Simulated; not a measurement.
# A thicker film of BaF2 (110) from two thinner ones

In a field along its normal an insulating film takes a dipole p. Written as a length, p/(ε₀AE), it should grow by 1 − 1/ε for each ångström added.

How it was computed: unnamed code, plane waves with PAW datasets (the program's set soft_2), PBEsol; fluorite films relaxed at a bulk in-plane lattice constant near the measured one, then held in weak fields of both signs with a dipole correction (A is the cell's area, E the outer field).

```tsv
run	distance between the outer atoms (Å)	p/(ε₀AE) (Å)
4 units	6.311	5.212
6 units	10.599	7.733
9 units	17.045	?
```

Q: Estimate the withheld value from the rows shown.

Two rows fix a line: slope = (7.733 − 5.212) / (10.599 − 6.311) = 0.5879, intercept 1.5018. That slope means ε = 1/(1 − 0.5879) = 2.43. At 17.045 it gives 0.5879 × 17.045 + 1.5018 = 11.523 Å, beyond the rows fitted. Rounding of the rows alone allows about ±0.003 Å there; two rows can't show whether the line holds.

The run itself gives 11.506 Å: a miss of −0.017 Å, or 0.1 % of the value. The length is met to within 1 %, though ε is more sensitive than the length: the two thickest films give ε = 2.41.

**Limits.** This is the electronic response alone. A unit is one step of the cut along the normal (a plane, a pair of planes or a cell), and the layers relax along it, away from their bulk spacing where the functional's lattice constant differs from the one held.

Measured cost of this study's runs, whether or not they are used above (PBEsol, BaF2, k-mesh 6×4×1, cutoff 420 eV), all on 4 threads of Intel Xeon 6975P-C (Granite Rapids), shared host:

| run | atoms | runs | wall time |
| --- | --- | --- | --- |
| relaxation of atoms | 12 | 3 | 23 to 49 s each |
| SCF | 12 | 2 | 9.9 to 13 s each |
| relaxation of atoms | 18 | 1 | 94 s |
| SCF | 18 | 2 | 23 s each |
| relaxation of atoms and DOS | 27 | 1 | 4 min |
| SCF | 27 | 2 | 44 to 46 s each |
| relaxation of atoms | 27 | 2 | 88 to 92 s each |

[Logs are printed without paths, hosts, clocks, repeated set-up lines and the standing remarks that a program may print on its own settings, such as how far it seeks lower states.]
